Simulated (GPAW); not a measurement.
# 1T-PtSSe monolayer: work function by functional and basis, part 2 of 2

Aim: the work function of both faces of 1T-PtSSe monolayer, and its spread over functionals and bases. Where a layer proves gapped, the work function hangs on where the smearing puts the Fermi level, and the band edges take its place.

GPAW 26.7.0; GPAW, PAW setups; layer in a repeated cell with vacuum, relaxation of atoms and in-plane cell (the session's first sound run).

So far, upper work function (eV): step 3 (plane waves, PBE) 5.60; step 4 (LDA) 5.83; step 5 (GPAW, PAW setups) 6.03; step 6 (revPBE) 5.50; step 7 (RPBE) 5.51.

### 8. OptPBE vdW: xc = "optPBE-vdW"

Level of this step: GPAW, PAW setups; slab in vacuum (GPAW).

The same geometry under optPBE-vdW, to see how far the functional moves the levels against the vacuum (the van der Waals functionals take revPBE setups).

Input file run.py:

```python
import json
import numpy as np
from ase import Atoms
from gpaw import GPAW, PW

slab = Atoms(
    ['Se', 'Pt', 'S'],
    positions=[
        [1.83001, 1.05656, 8.00000],
        [0.00000, 0.00000, 9.33855],
        [-0.00000, 2.11311, 10.54500]],
    cell=[[3.66002, 0.0, 0.0], [-1.83001, 3.16967, 0.0], [0.0, 0.0, 18.545]],
    pbc=[True, True, False])

slab.calc = GPAW(mode=PW(400), xc='optPBE-vdW', kpts={'size': (9, 9, 1), 'gamma': True},
                 occupations={'name': 'fermi-dirac', 'width': 0.05}, nbands='160%',
                 convergence={'density': 1e-05}, maxiter=200,
                 poissonsolver={'dipolelayer': 'xy'},
                 symmetry={'tolerance': 1e-3}, txt='slab.txt')
result = {}
energy = slab.get_potential_energy()
fermi = slab.calc.get_fermi_level()
v = slab.calc.get_electrostatic_potential().mean((0, 1)) - fermi
n = slab.calc.get_pseudo_density().mean((0, 1))
L = slab.cell[2, 2]
z = np.arange(len(v)) * L / len(v)
low, high = slab.positions[:, 2].min(), slab.positions[:, 2].max()
below, above = np.interp([low - 5.8, high + 5.8], z, v)
slopes = [np.interp(x, z, np.gradient(v, z)) for x in (low - 5.8, high + 5.8)]
eps = np.array([[slab.calc.get_eigenvalues(k, s) for k in range(len(slab.calc.get_ibz_k_points()))]
                for s in range(slab.calc.get_number_of_spins())]) - fermi
top, bottom = eps[eps < 0].max(), eps[eps > 0].min()
dipole = slab.get_dipole_moment()[2]
print(f'energy {energy:.4f} eV, Fermi level {fermi:.4f} eV, dipole {dipole:.5f} e A')
print(f'potential 5.8 A off the faces, from the Fermi level: lower {below:.4f} eV, upper {above:.4f} eV')
print(f'slope of the potential there: lower {slopes[0]:.5f}, upper {slopes[1]:.5f} eV/A')
print(f'nearest levels on the mesh: {top:.4f} and {bottom:.4f} eV')
print('magnetic moment', round(slab.get_magnetic_moment(), 3))
result.update(energy=energy, fermi=fermi, dipole=dipole, below=below, above=above, slopes=slopes, edges=[top, bottom],
              z=z.tolist(), v=v.tolist(), n=n.tolist(), positions=slab.positions.tolist(),
              forces=slab.get_forces(apply_constraint=False).tolist(), moments=slab.get_magnetic_moments().tolist())
json.dump(result, open('result.json', 'w'))
```

Run with:

```console
$ OMP_NUM_THREADS=1 OPENBLAS_NUM_THREADS=1 python run.py
```

Output:

```text
energy -48.4324 eV, Fermi level -1.9594 eV, dipole -0.04726 e A
potential 5.8 A off the faces, from the Fermi level: lower 5.1178 eV, upper 5.8572 eV
slope of the potential there: lower -0.00009, upper -0.00004 eV/A
nearest levels on the mesh: -0.7588 and 0.7219 eV
magnetic moment 0.0
```

Run time: 36 s. Hardware: 1 thread of Intel Xeon at 2.60GHz (Ice Lake), shared host; peak memory 0.35 GiB.

This step gave:

- dipole along the normal: -0.04726 e·Å
- levels nearest the Fermi level on the mesh: -0.7588, 0.7219 eV from the Fermi level
- upper work function: 5.857 eV
- lower work function: 5.118 eV
- upper ionisation energy: 6.616 eV

Electrostatic potential energy of an electron (without an applied field's), less the Fermi level, planar mean against z:

z (Å), electrostatic potential energy of an electron (without an applied field's), less the Fermi level, planar mean (eV) and a bar from the least value:
```
      0.0        5.5 ##############################
      0.5        5.1 #############################
      1.0        5.1 #############################
      1.5        5.1 #############################
      2.0        5.1 #############################
      2.5        5.1 #############################
      3.0        5.1 #############################
      3.5        5.1 #############################
      4.0        5.1 #############################
      4.5        5.1 #############################
      5.0        5.1 #############################
      5.5        5.1 #############################
      6.0        5.0 #############################
      6.5        4.5 ############################
      7.0        2.6 ##########################
      7.5       -4.6 ################
      8.0      -16.5 
      8.5       -8.6 ###########
      9.0      -11.6 #######
      9.5      -14.3 ###
     10.0       -8.3 ###########
     10.5      -14.0 ###
     11.0       -3.3 ##################
     11.5        3.7 ###########################
     12.0        5.4 #############################
     12.5        5.7 ##############################
     13.0        5.8 ##############################
     13.5        5.8 ##############################
     14.0        5.9 ##############################
     14.5        5.9 ##############################
     15.0        5.9 ##############################
     15.5        5.9 ##############################
     16.0        5.9 ##############################
     16.5        5.9 ##############################
     17.0        5.9 ##############################
     17.5        5.9 ##############################
     18.0        5.9 ##############################
```

The highest filled level lies 0.759 eV under the Fermi level, so the ionisation energy from the upper face is 5.857 + 0.759 = 6.616 eV, against 6.355 eV in the base run.

### 9. Real-space grid: mode = "fd"

A real-space grid is a second complete basis, so it checks the plane-wave result.

run.py: that of step 8 with these lines changed.

```diff
@@ -3,3 +3,3 @@
 from ase import Atoms
-from gpaw import GPAW, PW
+from gpaw import GPAW
 
@@ -14,3 +14,3 @@
 
-slab.calc = GPAW(mode=PW(400), xc='optPBE-vdW', kpts={'size': (9, 9, 1), 'gamma': True},
+slab.calc = GPAW(mode='fd', h=0.18, xc='PBE', kpts={'size': (9, 9, 1), 'gamma': True},
                  occupations={'name': 'fermi-dirac', 'width': 0.05}, nbands='160%',
```

Output:

```text
energy -15.0120 eV, Fermi level -5.2319 eV, dipole -0.04688 e A
potential 5.8 A off the faces, from the Fermi level: lower 4.8662 eV, upper 5.5976 eV
slope of the potential there: lower -0.00001, upper 0.00001 eV/A
nearest levels on the mesh: -0.7564 and 0.7265 eV
magnetic moment 0.0
```

It took 67 s on 1 thread; peak memory 0.36 GiB.

Numbers from this step:

| Quantity | Value |
| --- | --- |
| dipole along the normal | -0.04688 e·Å |
| levels nearest the Fermi level on the mesh | -0.7564, 0.7265 eV from the Fermi level |
| upper work function | 5.598 eV |
| lower work function | 4.866 eV |
| upper ionisation energy | 6.354 eV |

The highest filled level lies 0.756 eV under the Fermi level, so the ionisation energy from the upper face is 5.598 + 0.756 = 6.354 eV, against 6.355 eV in the base run.

### 10. Atomic orbitals: mode = "lcao"

Atom-centred orbitals end a few angstrom from the surface, which tests how much the density's tail matters.

run.py: that of step 9 with these lines changed.

```diff
@@ -14,4 +14,4 @@
 
-slab.calc = GPAW(mode='fd', h=0.18, xc='PBE', kpts={'size': (9, 9, 1), 'gamma': True},
-                 occupations={'name': 'fermi-dirac', 'width': 0.05}, nbands='160%',
+slab.calc = GPAW(mode='lcao', basis='dzp', h=0.18, xc='PBE', kpts={'size': (9, 9, 1), 'gamma': True},
+                 occupations={'name': 'fermi-dirac', 'width': 0.05}, nbands='120%',
                  convergence={'density': 1e-05}, maxiter=200,
```

Output:

```text
energy -13.9032 eV, Fermi level -5.1769 eV, dipole -0.05376 e A
potential 5.8 A off the faces, from the Fermi level: lower 4.7576 eV, upper 5.5962 eV
slope of the potential there: lower 0.00000, upper 0.00000 eV/A
nearest levels on the mesh: -0.7638 and 0.7328 eV
magnetic moment 0.0
```

The job ended after 46 s (1 thread; peak memory 0.24 GiB).

This step gave:

| Item | Value |
| --- | --- |
| dipole along the normal | -0.05376 e·Å |
| levels nearest the Fermi level on the mesh | -0.7638, 0.7328 eV from the Fermi level |
| upper work function | 5.596 eV |
| lower work function | 4.758 eV |
| upper ionisation energy | 6.360 eV |

The highest filled level lies 0.764 eV under the Fermi level, so the ionisation energy from the upper face is 5.596 + 0.764 = 6.360 eV, against 6.355 eV in the base run.

### 11. The ladder

Times are for 1 thread of Intel Xeon at 2.60GHz (Ice Lake), shared host. The runs compared:

```csv
no.,run,upper ionisation energy (eV),time,memory (GiB)
1,pw,6.355,23 s,0.2
2,LDA,6.553,21 s,0.19
3,vdW DF2,6.806,33 s,0.35
4,revPBE,6.269,24 s,0.2
5,RPBE,6.282,25 s,0.2
6,optPBE vdW,6.616,36 s,0.35
7,fd,6.354,67 s,0.36
8,lcao,6.360,46 s,0.24
```

### 12. Side by side

Results and costs are gathered.

This step: comparison of work functions, dipole and cost (GPAW 26.7.0).

Ladder, by row:

```csv
step,code,"work function, upper (eV)","work function, lower (eV)",dipole (e Å),wall time (s),peak memory (GiB),threads
pw,GPAW,5.598,4.865,-0.04685,23.27,0.2,1
LDA,GPAW,5.833,5.137,-0.04443,21.13,0.19,1
vdW-DF2,GPAW,6.034,5.278,-0.04828,33.31,0.35,1
revPBE,GPAW,5.498,4.754,-0.04754,23.98,0.2,1
RPBE,GPAW,5.507,4.759,-0.04783,24.99,0.2,1
optPBE-vdW,GPAW,5.857,5.118,-0.04726,35.87,0.35,1
fd,GPAW,5.598,4.866,-0.04689,67.42,0.36,1
lcao,GPAW,5.596,4.758,-0.05376,46.23,0.24,1
```

### 13. A changed run

One more run, with changed settings.

This step: GPAW, PAW setups; slab in vacuum (GPAW 26.7.0).

run.py: that of step 10 with these lines changed.

```diff
@@ -3,3 +3,3 @@
 from ase import Atoms
-from gpaw import GPAW
+from gpaw import GPAW, PW
 
@@ -14,5 +14,5 @@
 
-slab.calc = GPAW(mode='lcao', basis='dzp', h=0.18, xc='PBE', kpts={'size': (9, 9, 1), 'gamma': True},
-                 occupations={'name': 'fermi-dirac', 'width': 0.05}, nbands='120%',
-                 convergence={'density': 1e-05}, maxiter=200,
+slab.calc = GPAW(mode=PW(400), xc='PBE', kpts={'size': (9, 9, 1), 'gamma': True},
+                 occupations={'name': 'fermi-dirac', 'width': 2.0}, nbands='160%',
+                 convergence={'density': 1e-05}, maxiter=75,
                  poissonsolver={'dipolelayer': 'xy'},
```

Output:

```text
energy -14.7063 eV, Fermi level -2.9475 eV, dipole -0.00564 e A
potential 5.8 A off the faces, from the Fermi level: lower 7.5523 eV, upper 7.6514 eV
slope of the potential there: lower -0.16412, upper 0.15199 eV/A
nearest levels on the mesh: -1.4486 and 0.0263 eV
magnetic moment 0.0
```

Wall time 46 s (1 thread); peak memory 0.2 GiB.

The run finished. A setting was moved off its sound value on purpose, so it serves as a test and not as the result.

The fault put into the input: a smearing of electronvolts (width = 2.0).

The two runs compared:

```csv
quantity,this run,sound run,difference
dipole along the normal (e·Å),-0.0056373,-0.046850,0.0412
```

One result that differs is the dipole along the normal, -0.00564 e·Å against -0.0469 e·Å.

### 14. Results

```yaml
work_function_upper_and_lower_face_fermi_level_placed_in_the_gap_by_the_smearing: 5.598 and 4.865 eV
ionisation_energy_from_the_upper_face_highest_filled_level_on_the_mesh: 6.36 eV
electron_affinity_from_the_upper_face_lowest_empty_kohn_sham_level_on_the_mesh: 4.87 eV
dipole_along_the_normal: -0.0469 e Å
```

With plane waves and PBE the ionisation energy from the upper face is 6.36 eV and the Kohn-Sham electron affinity 4.87 eV. The two faces differ by 0.73 eV, the step that the slab's dipole makes (e p/(ε0 A) gives 0.73 eV), so the dipole layer is needed. The levels nearest the Fermi level on the mesh lie 1.48 eV apart, so the slab is gapped there: the smearing puts the Fermi level inside the gap, and from either face the ionisation energy is the work function plus 0.76 eV. Both are Kohn-Sham levels on the mesh, and semilocal gaps are too small, so the affinity tends to come out too large and the ionisation energy too small. Work functions of a gapped slab move with the place of the Fermi level in the gap; over the runs without a planted fault the highest filled level on the mesh lies 6.27 (revPBE) to 6.81 eV (vdW-DF2) under the upper vacuum level. With elements this heavy, spin-orbit coupling can move band edges by tenths of an eV. The relaxation of atoms and cell ran in a fully periodic cell without the dipole layer, so the atoms of this polar layer felt a small spurious field. The layer's cell and atoms come from the relaxation; spin-orbit coupling and temperature are left out.

[Logs are printed without paths, hosts, clocks, repeated set-up lines and the standing remarks that a program may print on its own settings, such as how far it seeks lower states.]

[Hosts, paths, dates, database ids (printed as entryN), source tags and the programs' standing remarks are cut or masked in the printed files.]
